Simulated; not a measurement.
# Calculated records

```json
{"subject": "Lattice dynamics of LaYN2 (built on the sites of a database entry of LaN)", "lattice_ang": [[4.3143, -0.0, -0.0], [-0.0, 4.3143, -0.0], [-0.0, -0.0, 3.5512]], "atoms": [["La", 0.5, 0.0, 0.2797], ["Y", 1.0, 0.5, 0.7629], ["N", 0.5, 0.5, 0.9787], ["N", 0.0, 1.0, 0.9787]], "method": "DFT PBEsol, scalar-relativistic, plane waves, PAW", "program": "unnamed code", "settings_of_one_run": "cutoff 420 eV, 6×6×6 k-mesh, 2×2×2 q-mesh, fixed occupations", "cost": "2 runs, 3.4 min in all on 8 threads of Arm Neoverse V1, shared host (the runs of this entry)", "notes": "The structure was built from a prototype and need not be the compound’s stable phase. The program’s warnings: phonon interpolation lacks quadrupole term and vibrations at or below zero. The program warns that the interpolation holds no quadrupole term, so branches close to Γ can be off in this crystal. Spin-orbit coupling is left out, which can matter for the heavy elements here. The starting cell was built on a prototype and not taken from a measurement, so the phase need not exist. With the macroscopic field of the longitudinal modes the top of the zone-centre spectrum lies at 573 cm⁻¹, against 474 cm⁻¹ without it. Averaged over orientations, the strongest Raman line at 532 nm and 300 K is at 354 cm⁻¹, among the modes without the field; their longitudinal partners can be Raman active too. The tensors are the static, non-resonant ones, while 532 nm light (2.33 eV) lies above the computed gap. With the field response the log warns that the k mesh is coarse for the force constants too, so the frequencies may not be converged. The q mesh stands for a supercell only 7.1 Å across, so branches between the solved wavevectors are rough. These are harmonic frequencies at zero temperature: anharmonic shifts, linewidths and thermal expansion are left out.", "results": {"space_group_within_0p01_a": "P4mm", "volume_per_atom": "16.5 Å³", "gap_on_the_k_mesh": "1.04 eV", "highest_optical_mode_at_the_zone_centre_no_lo_to_term": "474 cm⁻¹", "top_of_the_zone_centre_spectrum_with_the_field": "573 cm⁻¹", "lowest_optical_zone_centre_mode": "174 cm⁻¹", "mean_high_frequency_dielectric_constant": "10.2", "mean_static_dielectric_constant": "29.5", "largest_born_charge_third_of_the_trace": "3.96 e", "lowest_mode_on_the_q_mesh_acoustic_modes_at_gamma_apart": "-92.0 cm⁻¹", "highest_frequency_on_the_path_or_at_a_solved_wavevector": "617 cm⁻¹", "imaginary_modes_on_the_2x2x2_q_mesh": "yes"}}
```

[Logs are printed without paths, hosts, clocks, repeated set-up lines and the standing remarks that a program may print on its own settings, such as how far it seeks lower states.]

[Hosts, paths, dates, database ids (printed as entryN), source tags and the programs' standing remarks are cut or masked in the printed files.]
